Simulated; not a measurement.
# AgBr (model cell, started as layered BN type): following an unstable mode, part 3 of 3

Wanted: the energy along a soft mode of AgBr (model cell, started as layered BN type) and the structure at the end.

DFT PBE, scalar-relativistic, plane waves, PAW; PAW set soft_1.

So far. Step 5 (Energy along the mode, all amplitudes (two of the runs …): The lowest of the steps tried is at 0.08 Å, 0.428 meV/atom below the parent; the bottom of the well need not coincide with a step. Step 7 (The new phase in its own primitive cell): The largest force component left is 0.75 meV/Å and the pressure is 0.000 GPa, within the tolerances set. The cell now holds 31.46 Å³/atom.

The structure was built from a prototype and need not be the compound's stable phase.

## Step 8: Modes of the new phase, k-mesh 9×9×4

A relaxed structure may still be a saddle point, so its zone-centre modes are computed. The response to a homogeneous field gives the Born charges and the dielectric tensor, and its change with displacement the Raman tensors.

Contents of input.yaml:

```yaml
crystal:
  lattice:
    - [4.4738432105, 0.0, 0.0]
    - [-2.2369216053, 3.8744618729, 0.0]
    - [0.0, 0.0, 7.2595740937]
  atoms:
    - { symbol: Ag, position: [0.3333333333, 0.6666666667, 0.3096434567] }
    - { symbol: Ag, position: [0.6666666667, 0.3333333333, 0.8096434567] }
    - { symbol: Br, position: [0.6666666667, 0.3333333333, 0.1870117982] }
    - { symbol: Br, position: [0.3333333333, 0.6666666667, 0.6870117982] }
kpoints:
  mp_grid: { grid: [9, 9, 4] }
hamiltonian:
  xc: pbe
  pseudopotentials: { kind: paw, paw: { folder: soft_1 } }
scf:
  occupations: { method: fixed }
output:
  eigenvalues: true
phonons:
  method: dfpt
  dielectric: true
  rigid_motions: translations
  raman: true
```

Command:

```bash
dft run input.yaml --threads 4 --pin off --max-ram 10240MiB --backend cpu --events-out ev --progress --plain --runs-dir out
```

Numbers of over 12 decimals in the logs are rounded to 6 here.

The program printed:

```text
[...]
Crystal: 4 atoms, lattice volume = 125.836 Å³
Basis set: ecut = 420 eV, 2479 PW (Γ), exchange–correlation on 60×60×100 points (8 copies of the dense FFT grid, shifted against one another)
Bands: 32, of which v1, the nominal top of the filled ones, is band 26 counted from 1 (25 counted from 0)
Symmetry: 12 space group operations
k-points: 95 of 324 (irreducible under 2 space group operations, time reversal used)
[...]
SCF iter   1: F=—  HF=-20749.862117 eV  |F-HF|=—  |Δ(HF+E_count)|=         —  Δρ=3.89e-2  dr2=2.58e0  ethr=3.10e-3  ⟨swp⟩=4.3  Hψ=9651  notcnv=0  defer=378
[...]
SCF iter  11: F=-20749.041725 eV  HF=-20749.041725 eV  |F-HF|=2.18e-11  |Δ(HF+E_count)|=  2.33e-10  Δρ=7.29e-8  dr2=8.05e-12  ethr=1.00e-12  ⟨swp⟩=12.3  Hψ=19716  notcnv=0
SCF 1 converged in 11 iterations: F = -20749.041725 eV  dr2 = 8.05e-12
[...]
NSCF: frozen V_eff on 4 k-points
DFPT response loops at Γ: preconditioner auto → none (the input reference at scf.mixing.eps_inf says where Resta's filter doesn't serve); β = 0.50; Broyden in place of MSR1
── the response to a field inside a basis, on 12×12×6 k-points: an SCF that follows is theirs, and a resumed run solves both again ──
Bands: 27, of which v1, the nominal top of the filled ones, is band 26 counted from 1 (25 counted from 0)
k-points: 126
[...]
Eigensolver: Dense (126 Hₖ)
SCF iter   1: F=—  HF=-20749.017262 eV  |F-HF|=—  |Δ(HF+E_count)|=         —  Δρ=2.25e-4  dr2=9.35e-6  ethr=1.00e-1
[...]
SCF iter   7: F=-20749.017283 eV  HF=-20749.017283 eV  |F-HF|=6.18e-11  |Δ(HF+E_count)|=  6.08e-10  Δρ=8.99e-8  dr2=1.34e-11  ethr=1.00e-12
SCF 1 converged in 7 iterations: F = -20749.017283 eV  dr2 = 1.34e-11
[...]
WARN: field response: ε∞ stands inside a basis, on 12×12×6 points; the force constants stand on the 9×9×4 k-mesh, whose period is 11.66 times the interband length at k = (0.0000, 0.0000, 0.0000), direct gap 1.144 eV, under 14: take them and everything formed from them as unconverged, and compare with a denser kpoints.mp_grid
SCF converged after 11 iterations
Free energy (F): -20749.041725 eV
[...]
Internal energy: -20749.041725 eV  (E = F + TS)
E sigma→0 (E₀):  -20749.041725 eV
Fermi energy:    4.506751 eV
[...]
--- Band table (eV; the first three rows and the last of 95) ---
  k-point 0: bands = [... 22 lower, 3.9445, 4.4296, 4.5068, 4.5068, 5.6508, 7.6380, 11.4424, 11.7250, ... 2 higher]
  k-point 1: bands = [... 22 lower, 4.0247, 4.0247, 4.4224, 4.4224, 6.2440, 7.5578, 11.1079, 11.4308, ... 2 higher]
  k-point 2: bands = [... 22 lower, 4.2216, 4.2216, 4.2216, 4.2216, 7.1113, 7.1113, 10.8758, 10.8758, ... 2 higher]
  k-point 94: bands = [... 22 lower, 3.3523, 3.3523, 3.6402, 3.6402, 8.6935, 8.6935, 10.3593, 10.3593, ... 2 higher]
--- Phonons (Γ-DFPT): 4 representative perturbations + reference, on 95 of 324 k-points (Σ response iterations 13) ---
  k mesh reduced under 2 symmetry operations, with k and −k counted as one. Each operation leaves every solved perturbation unchanged. A smaller set is not considered because the run solves the response to a homogeneous field
  ASR residual: 1.111e-4 → 0.000e0 eV/Å²; symmetrization residual: 1.839e-5 eV/Å²
  ASR residual per site (eV/Å²): 1.11e-4 1.11e-4 5.50e-5 5.50e-5
[...]
ε∞ (high-frequency dielectric tensor):
        4.369008     0.000000    -0.000000
        0.000000     4.369008     0.000000
       -0.000000     0.000000     4.392467
  ε⁰ (static dielectric tensor: ions relaxed, cell fixed):
        7.366541    -0.000000    -0.000000
       -0.000000     7.366541     0.000000
       -0.000000     0.000000     7.697665
  ε⁰ − ε∞ (ionic part):
        2.997533    -0.000000     0.000000
       -0.000000     2.997533     0.000000
        0.000000     0.000000     3.305197
  softest optical mode at Γ: 19.73 cm⁻¹; the repairs (sum rule, projections) moved no ω² at Γ by more than (1.02 cm⁻¹)²
  Born effective charges Z* (e; rows j = field, columns β = displacement):
    site 0:
         1.30489   -0.00000   -0.00000
        -0.00000    1.30489    0.00000
        -0.00000    0.00000    1.31796
    site 1:
         1.30489   -0.00000   -0.00000
        -0.00000    1.30489    0.00000
        -0.00000    0.00000    1.31796
    site 2:
        -1.30489    0.00000    0.00000
         0.00000   -1.30489   -0.00000
         0.00000   -0.00000   -1.31796
    site 3:
        -1.30489    0.00000    0.00000
         0.00000   -1.30489   -0.00000
         0.00000   -0.00000   -1.31796
  Z* charge neutrality: 3.788e-3 e pre-enforcement
  solved inside a basis spanned on kpoints, on 12×12×6 k-points transformed towards the longest dipole: ε∞ is read to err by 1.5e-2, Z* by 2.2e-2 e (field_mesh: kpoints solves on kpoints); Z* is corrected for what the basis lacks
  Raman tensors (in the event stream and the table raman_tensors.tsv): an entry may err by 1.0e-1 Å², one of the second-order susceptibility by 4.1e-1 pm/V (basis, points and sum rule); their sum over the sites missed zero by 1.299e-3 Å² ahead of its enforcement
  optical modes at Γ without the LO–TO term, one row a degenerate level:
      ω (cm⁻¹)  modes    IR ((D/Å)²/amu)  static Raman (Å⁴/amu)  depolarisation
         19.73      2             0.0000                 1.1993           0.750
         74.81      1             0.0000                 0.0000               —
         94.63      1             1.7461                61.2624           0.750
         98.38      2             3.4232                36.1348           0.750
        107.91      2             0.0000                70.5013           0.750
        130.73      1             0.0000                 0.0000               —
  optical modes at Γ + LO–TO along q̂ = [1.0000, 0.0000, 0.0000]:
      ω (cm⁻¹)  modes    IR ((D/Å)²/amu)  static Raman (Å⁴/amu)  depolarisation
         19.73      2             0.0000                 1.1993           0.750
         74.81      1             0.0000                 0.0000               —
         94.63      1             1.7461                61.2624           0.750
         98.38      1             1.7116                18.0674           0.750
        107.91      2             0.0000                70.5013           0.750
        127.74      1             1.7116                23.9708           0.750
        130.73      1             0.0000                 0.0000               —
  optical modes at Γ + LO–TO along q̂ = [0.0000, 1.0000, 0.0000]:
      ω (cm⁻¹)  modes    IR ((D/Å)²/amu)  static Raman (Å⁴/amu)  depolarisation
         19.73      2             0.0000                 1.1993           0.750
         74.81      1             0.0000                 0.0000               —
         94.63      1             1.7461                61.2624           0.750
         98.38      1             1.7116                18.0674           0.750
        107.91      2             0.0000                70.5013           0.750
        127.74      1             1.7116                23.9708           0.750
        130.73      1             0.0000                 0.0000               —
  optical modes at Γ + LO–TO along q̂ = [0.0000, 0.0000, 1.0000]:
      ω (cm⁻¹)  modes    IR ((D/Å)²/amu)  static Raman (Å⁴/amu)  depolarisation
         19.73      2             0.0000                 1.1993           0.750
         74.81      1             0.0000                 0.0000               —
         98.38      2             3.4232                36.1348           0.750
        107.91      2             0.0000                70.5013           0.750
        125.27      1             1.7461               101.5152           0.738
        130.73      1             0.0000                 0.0000               —
```

Run time: 9.7 min. Hardware: 4 threads of Arm Neoverse V2, shared host; peak memory 2.6 GiB; 38 min of CPU time.

This step gave:

| Item | Value |
| --- | --- |
| sum-rule residual before enforcement | 1.11e-4 eV/Å² |
| miss of the charge sum rule | 0.003788 e |
| estimated error of the dielectric tensor | 0.01460 |
| estimated error of the Born charges | 0.02190 e |
| point group | 6mm |
| highest optical mode at the zone centre (no LO-TO term) | 130.7 cm⁻¹ |
| lowest optical zone-centre mode | 19.73 cm⁻¹ |
| mean high-frequency dielectric constant | 4.377 |
| largest Born charge (third of the trace) | 1.309 e |
| mean static dielectric constant | 7.477 |
| top of the zone-centre spectrum with the field | 130.7 cm⁻¹ |

Without the LO-TO term. Patterns of degenerate modes are one choice out of their space. Modes at Γ, with each element's share of the kinetic energy:

```
mode  frequency (cm⁻¹)  symmetry  Ag %  Br %
   1               0.0  acoustic    57    43
   2               0.0  acoustic    57    43
   3               0.0  acoustic    57    43
   4              19.7        E2    68    32
   5              19.7        E2    68    32
   6              74.8        B1    88    12
   7              94.6        A1    43    57
   8              98.4        E1    43    57
   9              98.4        E1    43    57
  10             107.9        E2    32    68
  11             107.9        E2    32    68
  12             130.7        B1    12    88
```

Displacements in mode 5 (19.7 cm⁻¹), the largest set to 1:
```
Ag1  1.00  0.00  0.00
Ag2 -1.00  0.00  0.00
Br3  0.81  0.00  0.00
Br4 -0.81  0.00  0.00
```

Displacements in mode 11 (107.9 cm⁻¹), the largest set to 1:
```
Ag1 -0.60  0.07  0.00
Ag2  0.60 -0.07  0.00
Br3  1.00 -0.12  0.00
Br4 -1.00  0.12  0.00
```

Optical modes at the zone centre, without and with the macroscopic field of the longitudinal modes; each column is sorted by frequency, so a row need not hold one and the same mode. Modes with and without the field, by row:

```
rank among optical modes  no field (cm⁻¹)  q along (1, 0, 0) (cm⁻¹)  q along (0, 0, 1) (cm⁻¹)
                       1             19.7                      19.7                      19.7
                       2             19.7                      19.7                      19.7
                       3             74.8                      74.8                      74.8
                       4             94.6                      94.6                      98.4
                       5             98.4                      98.4                      98.4
                       6             98.4                     107.9                     107.9
                       7            107.9                     107.9                     107.9
                       8            107.9                     127.7                     125.3
                       9            130.7                     130.7                     130.7
```

Born charge (rows field, columns displacement) (e), principal values of the symmetric part by kind of site:

```
atom  atoms with these values    low  middle   high   mean
 Ag1                        2   1.30    1.30   1.32   1.31
 Br3                        2  -1.32   -1.30  -1.30  -1.31
```

In full for Ag1:

```
1.30 0.00 0.00
0.00 1.30 0.00
0.00 0.00 1.32
```

High-frequency dielectric tensor:

```
4.37 0.00 0.00
0.00 4.37 0.00
0.00 0.00 4.39
```

Static dielectric tensor (ions relaxed, fixed cell):

```
7.37 0.00 0.00
0.00 7.37 0.00
0.00 0.00 7.70
```

Transverse modes. Lines of the infrared spectrum (strongest = 100):

```
position (cm⁻¹)  label  relative intensity
             20     E2                 0.0
             75     B1                 0.0
             95     A1                  51
             98     E1                 100
            108     E2                 0.0
            131     B1                 0.0
```

Activity x (w_L - w)^4 (n + 1)/w, 532 nm, 300 K; the tensors are static ones, while 532 nm light lies above the computed direct gap, where resonance would change the heights; modes without the macroscopic field alone. Lines of the Raman spectrum (strongest = 100):

```
position (cm⁻¹)  label  relative intensity
             20     E2                  39
             75     B1                 0.0
             95     A1                 100
             98     E1                  55
            108     E2                  91
            131     B1                 0.0
```

Before it was imposed, the acoustic sum rule was missed by 1.1e-4 eV/Å² and the charge sum rule by 0.0038 e. Small misses are needed for a sound result but don't prove that mesh and cutoff are converged. The lowest optical mode is real, 19.7 cm⁻¹.

The log warns of the k mesh: “the force constants stand on the 9×9×4 k-mesh, whose period is 11.66 times the interband length at k = (0.0000, 0.0000, 0.0000), direct gap 1.144 eV, under 14: take them and everything formed from them as unconverged”.

## Step 9: The phases reached

The phases reached along the modes that were followed are set side by side.

Energies are those of the first relaxation, on the mesh of the frozen mode; space group, volume and gap are those of the last relaxation. Phases, by row:

```
         mode frozen in  space group  energy from parent (meV/atom)  volume (Å³/atom)  gap on mesh (eV)  lowest zone-centre optical mode (cm⁻¹)  largest shift (Å)
                 parent     P6_3/mmc                              0             29.83             1.172                                       –                  –
q = (0, 0, 0), 27i cm⁻¹       P6_3mc                         -22.64             31.46             1.144                                    19.7              0.445
```

## Step 10: What came out

```
unstable mode of the parent                                                      : q = (0, 0, 0), 27i cm⁻¹
depth at the lowest point sampled                                                : 0.428 meV/atom
largest atomic shift at that point                                               : 0.08 Å
space group reached (within 0.01 Å)                                              : P6_3mc
energy gained over the parent (first relaxation, on the mesh of the frozen mode) : 22.6 meV/atom
volume per atom, phase reached                                                   : 31.5 Å³
gap on the k-mesh, phase reached                                                 : 1.14 eV
lowest optical zone-centre mode, phase reached                                   : 19.7 cm⁻¹
highest optical mode at the zone centre (no LO-TO term), phase reached           : 131 cm⁻¹
```

Along this mode the structure falls into P6_3mc, 22.6 meV/atom below the parent. At the parent's cell the well is 0.428 meV/atom deep on the steps tried, with its lowest point at a shift of 0.08 Å. Relaxing atoms and cell changes the gain by +22.21 meV/atom against the lowest step (energies at zero smearing). Most of the total comes from this relaxation. The new phase has no imaginary mode at the zone centre of its cell; other wavevectors were not checked. How so shallow a well moves with the k mesh was not tested. Each path keeps the symmetry of its pattern, so a lower phase may lie along a pattern not tried. With the field response the log warns that the k mesh is coarse for the force constants too, so the frequencies may not be converged. The program warns that the interpolation holds no quadrupole term, so branches close to Γ can be off in this crystal. The starting cell was built on a prototype and not taken from a measurement, so the phase need not exist.

[Logs are printed without paths, hosts, clocks, repeated set-up lines and the standing remarks that a program may print on its own settings, such as how far it seeks lower states.]

[Hosts, paths, dates, database ids (printed as entryN), source tags and the programs' standing remarks are cut or masked in the printed files.]
